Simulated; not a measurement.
# Simulated STM of Mo(100)-p(2x2)-Tl, top site

What would an STM show on Mo(100)-p(2x2)-Tl, top site at several biases?

Calculated with an electronic-structure code; plane-wave DFT, PBE, built-in PAW, in the first sound run; inputs show where later runs differ.

## (1) The starting structure

The cell holds 21 atoms: 20 Mo and 1 Tl. Cell: a = 6.300 Å, b = 6.300 Å, c = 26.349 Å, α = 90.0°, β = 90.0°, γ = 90.0°. Vacuum lies along c.

## (2) Relaxation

The structure is relaxed first, because levels and dipoles at a surface follow the positions of the outer atoms.

Input file input.yaml:

```yaml
crystal:
  lattice:
    - [6.3, 0.0, 0.0]
    - [0.0, 6.3, 0.0]
    - [0.0, 0.0, 26.3492136691]
  atoms:
    - { symbol: Mo, position: [0.0, 0.0, 0.3225902718] }
    - { symbol: Mo, position: [0.0, 0.5, 0.3225902718] }
    - { symbol: Mo, position: [0.5, 0.0, 0.3225902718] }
    - { symbol: Mo, position: [0.5, 0.5, 0.3225902718] }
    - { symbol: Mo, position: [0.25, 0.25, 0.3823643516] }
    - { symbol: Mo, position: [0.25, 0.75, 0.3823643516] }
    - { symbol: Mo, position: [0.75, 0.25, 0.3823643516] }
    - { symbol: Mo, position: [0.75, 0.75, 0.3823643516] }
    - { symbol: Mo, position: [0.0, 0.0, 0.4421384314] }
    - { symbol: Mo, position: [0.0, 0.5, 0.4421384314] }
    - { symbol: Mo, position: [0.5, 0.0, 0.4421384314] }
    - { symbol: Mo, position: [0.5, 0.5, 0.4421384314] }
    - { symbol: Mo, position: [0.25, 0.25, 0.5019125112] }
    - { symbol: Mo, position: [0.25, 0.75, 0.5019125112] }
    - { symbol: Mo, position: [0.75, 0.25, 0.5019125112] }
    - { symbol: Mo, position: [0.75, 0.75, 0.5019125112] }
    - { symbol: Mo, position: [0.0, 0.0, 0.5616865909] }
    - { symbol: Mo, position: [0.0, 0.5, 0.5616865909] }
    - { symbol: Mo, position: [0.5, 0.0, 0.5616865909] }
    - { symbol: Mo, position: [0.5, 0.5, 0.5616865909] }
    - { symbol: Tl, position: [0.0, 0.0, 0.6774097282] }
kpoints:
  mp_grid: { grid: [5, 5, 1] }
hamiltonian:
  xc: pbe
scf:
  occupations: { method: fermi_dirac, width: 0.1 }
  convergence: { dr2_threshold: 1.0e-08 }
efield:
  axis: 3
  dipole_correction: true
  ramp_position: 0.97
  ramp_width: 0.06
relax:
  f_tol: 0.015
  max_steps: 90
  constraints: [{ sites: [0, 1, 2, 3, 4, 5, 6, 7] }]
output:
  write_potential: true
  write_density: true
  volumetric_format: npy
```

The run is started by

```sh
$ dft run input.yaml --threads 8 --pin off --max-ram 12288MiB --backend cpu --events-out ev --progress --plain --runs-dir out
```

Numbers of over 12 decimals in the logs are rounded to 6 here.

The log of the run:

```text
Engine: dft, aarch64-unknown-linux-gnu
Pseudopotentials: kind: paw
Pseudopotential: Mo, paw, valence charge 14, recommended cutoff 420 eV (normal), Mo.paw
Pseudopotential: Tl, paw, valence charge 13, recommended cutoff 420 eV (normal), Tl.paw
Functional definition: PBE
  parameter kappa = 0.804
  parameter beta = 0.066725
  exchange = pbe_x(kappa = kappa, mu = beta*pi^2/3)
  correlation = pbe_c(beta = beta)
Crystal: 21 atoms, lattice volume = 1045.800 Å³
Basis set: ecut = 420 eV, 20477 PW (Γ), exchange–correlation on 90×90×360 points (8 copies of the dense FFT grid, shifted against one another)
Bands: 176, of which v1, the nominal top of the filled ones, is band 147 counted from 1 (146 counted from 0)
Symmetry: 8 space group operations
Space group: P4mm (ITA 99), of the structure as read, at distance tolerance 1.0e-4 Å
k-points: 6 of 25
Non-local potential: Mo, projectors of the file, l = 0: 3, l = 1: 2, l = 2: 2, l = 3: 1
Non-local potential: Tl, projectors of the file, l = 0: 2, l = 1: 2, l = 2: 2, l = 3: 1
PAW form: soft (Blöchl's): semilocal exchange-correlation on the pseudo side does not see the compensation charge
PAW one-centre angular grid: Mo, 590 points (default); XC on 64 Gauss nodes
PAW one-centre angular grid: Tl, 590 points (default); XC on 64 Gauss nodes
Initial density: superposition of atomic densities (neutral atoms: chi_scale 0, normalization atom), corrected by the library's trained network
Initial wavefunctions: pseudopotential atomic-orbital guess
Functional: x = pbe(κ = 0.804, μ = 0.219515), c = pbe(β = 0.066725)
SCF iter   1: F=—  HF=-110547.920340 eV  |F-HF|=—  |Δ(HF+E_count)|=         —  Δρ=8.71e-3  dr2=8.45e0  ethr=1.77e-3  p=0.208 e·Å  D=3.60e-2 V/Å  ΔV_dip=-0.95 eV  dr2_dipole=2.72e0  V_vac-E_F(+/−)=3.12/4.07 eV  ⟨swp⟩=9.7  Hψ=5229  notcnv=0
efield: sawtooth ramp at fractional position 0.9700 (set: `efield.ramp_position`, or a place that a band, a saddle search or an elastic batch's reference lends), width 0.0600; the density the first Hamiltonian is built on has a dipole p = 0.208 e·Å; the dipole correction subtracts the counter field D = 3.60e-2 V/Å, which shifts the + side's vacuum level by -0.95 eV against the − side's; the planar-averaged density in the ramp window peaks in size at 1.3e-5 e/Å³
preconditioner: auto → LDOS  [metal: Δε(μ)=0.014 eV  Ē_g=4.254 eV  σ=0.100 eV  W_gap=0.04  n_scr=174 (ndim 8)  ℏωp=13.2 eV  f_vac=0.576  D(μ)=28.17/eV (n_scr^D=174)  β→1.0]
SCF iter   2: F=—  HF=-110547.709656 eV  |F-HF|=—  |Δ(HF+E_count)|=   2.11e-1  Δρ=4.95e-3  dr2=5.22e-1  ethr=1.77e-3  p=0.137 e·Å  D=2.37e-2 V/Å  ΔV_dip=-0.63 eV  dr2_dipole=3.69e-3  V_vac-E_F(+/−)=3.33/3.95 eV  ⟨swp⟩=2.3  Hψ=1389  notcnv=0
SCF iter   3: F=—  HF=-110547.669055 eV  |F-HF|=—  |Δ(HF+E_count)|=   4.06e-2  Δρ=2.05e-3  dr2=9.95e-2  ethr=1.78e-4  p=0.138 e·Å  D=2.38e-2 V/Å  ΔV_dip=-0.63 eV  dr2_dipole=9.29e-3  V_vac-E_F(+/−)=3.34/3.96 eV  ⟨swp⟩=2.5  Hψ=1555  notcnv=0
SCF iter   4: F=—  HF=-110547.661138 eV  |F-HF|=—  |Δ(HF+E_count)|=   7.92e-3  Δρ=3.25e-4  dr2=3.58e-3  ethr=3.40e-5  p=0.135 e·Å  D=2.33e-2 V/Å  ΔV_dip=-0.61 eV  dr2_dipole=3.32e-4  V_vac-E_F(+/−)=3.35/3.96 eV  ⟨swp⟩=2.0  Hψ=1350  notcnv=0
SCF iter   5: F=—  HF=-110547.661077 eV  |F-HF|=—  |Δ(HF+E_count)|=   6.10e-5  Δρ=9.68e-5  dr2=4.41e-4  ethr=1.22e-6  p=0.133 e·Å  D=2.30e-2 V/Å  ΔV_dip=-0.61 eV  dr2_dipole=5.31e-9  V_vac-E_F(+/−)=3.36/3.96 eV  ⟨swp⟩=2.2  Hψ=1454  notcnv=0
SCF iter   6: F=—  HF=-110547.661145 eV  |F-HF|=—  |Δ(HF+E_count)|=   6.79e-5  Δρ=4.09e-5  dr2=4.41e-5  ethr=1.50e-7  p=0.133 e·Å  D=2.30e-2 V/Å  ΔV_dip=-0.61 eV  dr2_dipole=6.98e-8  V_vac-E_F(+/−)=3.36/3.97 eV  ⟨swp⟩=2.2  Hψ=1516  notcnv=0
SCF iter   7: F=—  HF=-110547.661165 eV  |F-HF|=—  |Δ(HF+E_count)|=   2.03e-5  Δρ=1.19e-5  dr2=7.22e-6  ethr=1.51e-8  p=0.133 e·Å  D=2.30e-2 V/Å  ΔV_dip=-0.61 eV  dr2_dipole=5.94e-8  V_vac-E_F(+/−)=3.36/3.97 eV  ⟨swp⟩=2.3  Hψ=1649  notcnv=0
SCF iter   8: F=—  HF=-110547.660655 eV  |F-HF|=—  |Δ(HF+E_count)|=   5.10e-4  Δρ=3.80e-6  dr2=4.15e-7  ethr=2.46e-9  p=0.133 e·Å  D=2.30e-2 V/Å  ΔV_dip=-0.61 eV  dr2_dipole=7.07e-8  V_vac-E_F(+/−)=3.36/3.97 eV  ⟨swp⟩=2.5  Hψ=1486  notcnv=0
SCF iter   9: F=—  HF=-110547.660655 eV  |F-HF|=—  |Δ(HF+E_count)|=   1.95e-7  Δρ=1.71e-6  dr2=1.10e-7  ethr=1.42e-10  p=0.133 e·Å  D=2.31e-2 V/Å  ΔV_dip=-0.61 eV  dr2_dipole=9.41e-11  V_vac-E_F(+/−)=3.36/3.97 eV  ⟨swp⟩=2.7  Hψ=1607  notcnv=0
SCF iter  10: F=—  HF=-110547.660656 eV  |F-HF|=—  |Δ(HF+E_count)|=   2.03e-8  Δρ=6.46e-7  dr2=1.88e-8  ethr=3.74e-11  p=0.133 e·Å  D=2.31e-2 V/Å  ΔV_dip=-0.61 eV  dr2_dipole=3.05e-10  V_vac-E_F(+/−)=3.36/3.97 eV  ⟨swp⟩=2.5  Hψ=1762  notcnv=0
SCF iter  11: F=-110547.660656 eV  HF=-110547.660656 eV  |F-HF|=1.62e-9  |Δ(HF+E_count)|=   5.89e-9  Δρ=2.79e-7  dr2=2.99e-9  ethr=3.41e-12  p=0.133 e·Å  D=2.31e-2 V/Å  ΔV_dip=-0.61 eV  dr2_dipole=2.69e-10  V_vac-E_F(+/−)=3.36/3.97 eV  ⟨swp⟩=10.2  Hψ=7071  notcnv=0
SCF 1 converged in 11 iterations: F = -110547.660656 eV  dr2 = 2.99e-9
  greatest PAW one-centre occupation: 0.998 electrons in one spin orbital (limit 2), on the Mo atom at site 2 (counted from 0), in its partial waves of l = 0
relax step   1: F+E_penalty+E_count = -110547.66065552 eV  Δ(F+E_penalty+E_count) = +0.000e0 eV  max|allowed force component| = 1.204e0 eV/Å  Δτ_max = 0.0000 Å  (11 SCF iters, accepted)
Initial density: handed on by an earlier stage of this run
Initial wavefunctions: those handed on with the density
iter 1 solved again at ethr=2.03e-3 eV; its pass at ethr=3.10e-3 eV (dr2=5.94e0 eV) is discarded
SCF iter   1: F=—  HF=-110548.112230 eV  |F-HF|=—  |Δ(HF+E_count)|=         —  Δρ=1.02e-2  dr2=6.71e0  ethr=2.03e-3  p=0.133 e·Å  D=2.31e-2 V/Å  ΔV_dip=-0.61 eV  dr2_dipole=1.31e0  V_vac-E_F(+/−)=3.38/3.99 eV  ⟨swp⟩=1.0  Hψ=3786  notcnv=0
efield: sawtooth ramp at fractional position 0.9700 (set: `efield.ramp_position`, or a place that a band, a saddle search or an elastic batch's reference lends), width 0.0600; the density the first Hamiltonian is built on has a dipole p = 0.133 e·Å; the dipole correction subtracts the counter field D = 2.31e-2 V/Å, which shifts the + side's vacuum level by -0.61 eV against the − side's; the planar-averaged density in the ramp window peaks in size at 6.7e-7 e/Å³
preconditioner: auto → LDOS  [metal: Δε(μ)=0.006 eV  Ē_g=4.362 eV  σ=0.100 eV  W_gap=0.02  n_scr=174 (ndim 8)  ℏωp=13.2 eV  f_vac=0.582  D(μ)=26.41/eV (n_scr^D=156)  β→1.0]
[...]
efield: sawtooth ramp at fractional position 0.9700 (set: `efield.ramp_position`, or a place that a band, a saddle search or an elastic batch's reference lends), width 0.0600; the density the first Hamiltonian is built on has a dipole p = 0.129 e·Å; the dipole correction subtracts the counter field D = 2.24e-2 V/Å, which shifts the + side's vacuum level by -0.59 eV against the − side's; the planar-averaged density in the ramp window peaks in size at 5.8e-7 e/Å³
preconditioner: auto → LDOS  [metal: Δε(μ)=0.027 eV  Ē_g=4.339 eV  σ=0.100 eV  W_gap=0.07  n_scr=174 (ndim 8)  ℏωp=13.2 eV  f_vac=0.585  D(μ)=28.66/eV (n_scr^D=182)  β→1.0]
SCF iter   2: F=—  HF=-110548.178466 eV  |F-HF|=—  |Δ(HF+E_count)|=   4.04e-5  Δρ=5.32e-5  dr2=5.31e-5  ethr=3.17e-7  p=0.130 e·Å  D=2.24e-2 V/Å  ΔV_dip=-0.59 eV  dr2_dipole=3.14e-6  V_vac-E_F(+/−)=3.40/3.99 eV  ⟨swp⟩=2.0  Hψ=1645  notcnv=0
SCF iter   3: F=—  HF=-110548.178479 eV  |F-HF|=—  |Δ(HF+E_count)|=   1.33e-5  Δρ=3.11e-5  dr2=2.22e-5  ethr=1.81e-8  p=0.129 e·Å  D=2.24e-2 V/Å  ΔV_dip=-0.59 eV  dr2_dipole=2.70e-7  V_vac-E_F(+/−)=3.40/3.99 eV  ⟨swp⟩=3.0  Hψ=2093  notcnv=0
SCF iter   4: F=—  HF=-110548.177951 eV  |F-HF|=—  |Δ(HF+E_count)|=   5.28e-4  Δρ=1.02e-5  dr2=2.58e-6  ethr=7.59e-9  p=0.129 e·Å  D=2.24e-2 V/Å  ΔV_dip=-0.59 eV  dr2_dipole=7.95e-8  V_vac-E_F(+/−)=3.40/3.99 eV  ⟨swp⟩=2.2  Hψ=1550  notcnv=0
SCF iter   5: F=—  HF=-110548.177951 eV  |F-HF|=—  |Δ(HF+E_count)|=   6.44e-8  Δρ=4.53e-6  dr2=6.53e-7  ethr=8.80e-10  p=0.129 e·Å  D=2.24e-2 V/Å  ΔV_dip=-0.59 eV  dr2_dipole=4.98e-9  V_vac-E_F(+/−)=3.40/3.99 eV  ⟨swp⟩=2.3  Hψ=1677  notcnv=0
SCF iter   6: F=—  HF=-110548.177951 eV  |F-HF|=—  |Δ(HF+E_count)|=   9.80e-8  Δρ=9.71e-7  dr2=2.39e-8  ethr=2.23e-10  p=0.129 e·Å  D=2.24e-2 V/Å  ΔV_dip=-0.59 eV  dr2_dipole=5.21e-9  V_vac-E_F(+/−)=3.40/3.99 eV  ⟨swp⟩=2.0  Hψ=1479  notcnv=0
SCF iter   7: F=-110548.177951 eV  HF=-110548.177951 eV  |F-HF|=3.94e-9  |Δ(HF+E_count)|=   2.90e-8  Δρ=4.03e-7  dr2=4.35e-9  ethr=3.41e-12  p=0.129 e·Å  D=2.24e-2 V/Å  ΔV_dip=-0.59 eV  dr2_dipole=3.99e-10  V_vac-E_F(+/−)=3.40/3.99 eV  ⟨swp⟩=10.7  Hψ=7648  notcnv=0
SCF 6 converged in 7 iterations: F = -110548.177951 eV  dr2 = 4.35e-9
relax step   6: F+E_penalty+E_count = -110548.17795125 eV  Δ(F+E_penalty+E_count) = -9.669e-5 eV  max|allowed force component| = 1.008e-2 eV/Å  Δτ_max = 0.0103 Å  (7 SCF iters, accepted)
NSCF: frozen V_eff on 6 k-points
the band table was solved once a step of the walk had ended and its energy, with any forces and stress, was formed, with the checks that follow a solve (4137 applications of the Hamiltonian). They found nothing against the state; the energy, forces and stress were not computed again (output.eigenvalues in the input reference)
WARN: The output density's exchange-correlation potential varies sharply where the density is thin. Do not read a vacuum level from v_tot or v_xc, or from such a field of the output density. On a cell that repeats whose density bears no net charge and no dipole along the vacuum's axis use v_es (v_loc + v_h of the components); under efield.dipole_correction with no amplitude use v_es + v_field, which holds any externa [...]
SCF converged after 7 iterations
Free energy (F): -110548.177951 eV
Harris-Foulkes:  -110548.177951 eV  (|F-HF|=3.94e-9)
Internal energy: -110547.278127 eV  (E = F + TS)
E sigma→0 (E₀):  -110547.728039 eV
Entropy (-TS):   -0.899824 eV (-42.849 meV/atom)
Fermi energy:    4.154607 eV
Dipole field:    D = 0.022363 V/Å  (p = 0.129244 e·Å, saw-weighted, corrected)
Work function:   Φ+ = 3.3975 eV   Φ− = 3.9868 eV
Levels:          The Fermi level and band energies are counted from a zero that moves with the ramp; work functions are not
--- Per-component energies (eV) ---
  E_band       = -5839.733170
  E_kinetic    = 9125.238523
  E_local      = -412891.643726  (includes V_loc(G=0)·N_el)
  E_nonlocal   = 3190.009642
  E_hartree    = 201287.867162
  E_xc         = -3878.307917
  E_vxc        = -4691.799845  (∫ρ·V_xc dr)
  E_paw        = -74192.360759  (= ΣΔE_a)
  E_vpaw       = -3155.762382  (= ΣTr[D̂ρ^β])
  E_aug_tail   = 0.000894  (compensation charges beyond the density's cutoff)
  E_efield     = 0.001445  (sawtooth field / dipole correction)
  E_vefield    = 8.476634  (∫n·V_field dr)
  E_ewald      = 166811.916608
  E_smearing   = -0.899824  (= −TS)
  E_closure    = -0.000000  (closes the sum)
  Σ components = -110548.177951   (vs F -110548.177951, Δ=0.00e0)
--- Forces (eV/Å), atoms counted from 1 ---
  atom   1  Mo     0.00000000     0.00000000     1.09347262
  atom   2  Mo     0.00000000    -0.00000000     1.04397243
  atom   3  Mo     0.00000000     0.00000000     1.04397243
  atom   4  Mo     0.00000000     0.00000000     1.03832985
  atom   5  Mo    -0.00776678    -0.00776678    -1.05501886
  atom   6  Mo    -0.00776678     0.00776678    -1.05501886
  atom   7  Mo     0.00776678    -0.00776678    -1.05501886
  atom   8  Mo     0.00776678     0.00776678    -1.05501886
  atom   9  Mo    -0.00000000     0.00000000    -0.01008477
  atom  10  Mo    -0.00000000    -0.00000000    -0.00026863
  atom  11  Mo     0.00000000     0.00000000    -0.00026863
  atom  12  Mo     0.00000000     0.00000000     0.00391133
  atom  13  Mo    -0.00137975    -0.00137975     0.00269618
  atom  14  Mo    -0.00137975     0.00137975     0.00269618
  atom  15  Mo     0.00137975    -0.00137975     0.00269618
  atom  16  Mo     0.00137975     0.00137975     0.00269618
  atom  17  Mo    -0.00000000    -0.00000000    -0.00628953
  atom  18  Mo     0.00000000    -0.00000000     0.00385247
  atom  19  Mo    -0.00000000    -0.00000000     0.00385247
  atom  20  Mo     0.00000000    -0.00000000     0.00035024
  atom  21  Tl    -0.00000000     0.00000000    -0.00551442
  max |Σ_I F_I| component: 2.83e-6 eV/Å
--- Band table (eV; the first three rows and the last of 6) ---
  k-point 0: bands = [... 143 lower, 4.0166, 4.0774, 4.0884, 4.0884, 4.1108, 4.5036, 4.5036, 4.8801, ... 25 higher]
  k-point 1: bands = [... 143 lower, 4.1552, 4.1696, 4.2269, 4.2927, 4.3041, 4.3274, 4.5593, 4.6742, ... 25 higher]
  k-point 2: bands = [... 143 lower, 4.0093, 4.1276, 4.1951, 4.2718, 4.4677, 4.4845, 4.5532, 4.5910, ... 25 higher]
  k-point 5: bands = [... 143 lower, 3.7887, 3.9434, 3.9749, 4.0422, 4.0550, 4.0698, 4.0935, 4.1196, ... 25 higher]
--- Relaxed structure (6 steps of the walk, 6 accepted, 0 SCFs on fresh bases) ---
  F+E_penalty+E_count = -110548.17795125 eV   max|allowed force component| = 1.008e-2 eV/Å
  atoms:
    - { symbol: Mo, position: [0.0, 0.0, 0.322590] }
    - { symbol: Mo, position: [0.0, 0.500000, 0.322590] }
    - { symbol: Mo, position: [0.500000, 0.0, 0.322590] }
    - { symbol: Mo, position: [0.500000, 0.500000, 0.322590] }
    - { symbol: Mo, position: [0.250000, 0.250000, 0.3823643516] }
    - { symbol: Mo, position: [0.250000, 0.750000, 0.3823643516] }
    - { symbol: Mo, position: [0.750000, 0.250000, 0.3823643516] }
    - { symbol: Mo, position: [0.750000, 0.750000, 0.3823643516] }
    - { symbol: Mo, position: [-8.142398050182939e-19, 0, 0.441136] }
    - { symbol: Mo, position: [-7.594786407415539e-19, 0.500000, 0.441204] }
    - { symbol: Mo, position: [0.500000, 0, 0.441204] }
    - { symbol: Mo, position: [0.500000, 0.500000, 0.440777] }
    - { symbol: Mo, position: [0.251366, 0.251366, 0.503183] }
    - { symbol: Mo, position: [0.251366, 0.748634, 0.503183] }
    - { symbol: Mo, position: [0.748634, 0.251366, 0.503183] }
    - { symbol: Mo, position: [0.748634, 0.748634, 0.503183] }
    - { symbol: Mo, position: [-4.526959372358106e-18, 0, 0.556116] }
    - { symbol: Mo, position: [-4.212467812306553e-18, 0.500000, 0.556503] }
    - { symbol: Mo, position: [0.500000, 0, 0.556503] }
    - { symbol: Mo, position: [0.500000, 0.500000, 0.556044] }
    - { symbol: Tl, position: [-1.223444219059991e-17, 0, 0.662354] }
```

Elapsed: 2.1 min, on 8 threads of Arm Neoverse V2, shared host; peak memory 4.9 GiB.

The steps of the relaxation:

```csv
step,energy less that of the first step (eV),largest force component (eV/Å)
1,0.0000,1.2037
2,-0.2435,1.1135
3,-0.4749,0.5041
4,-0.5115,0.1154
5,-0.5172,0.0166
6,-0.5173,0.0101
```

The run keeps the 8 symmetry operations that it works with, so distortions that break them were not tested.

The atoms that moved most (Å):

```csv
atom,dx,dy,dz,length
Tl21,0.000,0.000,-0.397,0.397
Mo20,0.000,0.000,-0.149,0.149
Mo17,0.000,0.000,-0.147,0.147
Mo19,0.000,0.000,-0.137,0.137
Mo18,0.000,0.000,-0.137,0.137
Mo12,0.000,0.000,-0.036,0.036
Mo16,-0.009,-0.009,0.033,0.036
Mo15,-0.009,0.009,0.033,0.036
```

Numbers from this step:

```
energy at zero smearing        : -110547.7280 eV
work function, upper face      : 3.398 eV
work function, lower face      : 3.987 eV
dipole along the normal        : 0.1292 e·Å
step between the vacuum levels : -0.5892 eV
```

The relaxation took 6 steps and lowered the energy by 0.52 eV; the largest force on the free atoms ends at 0.010 eV/Å.

The work function of the upper face is 3.40 eV.

[end of part 1 of 3]

[Logs are printed without paths, hosts, clocks, repeated set-up lines and the standing remarks that a program may print on its own settings, such as how far it seeks lower states.]

[Hosts, paths, dates, database ids (printed as entryN), source tags and the programs' standing remarks are cut or masked in the printed files.]
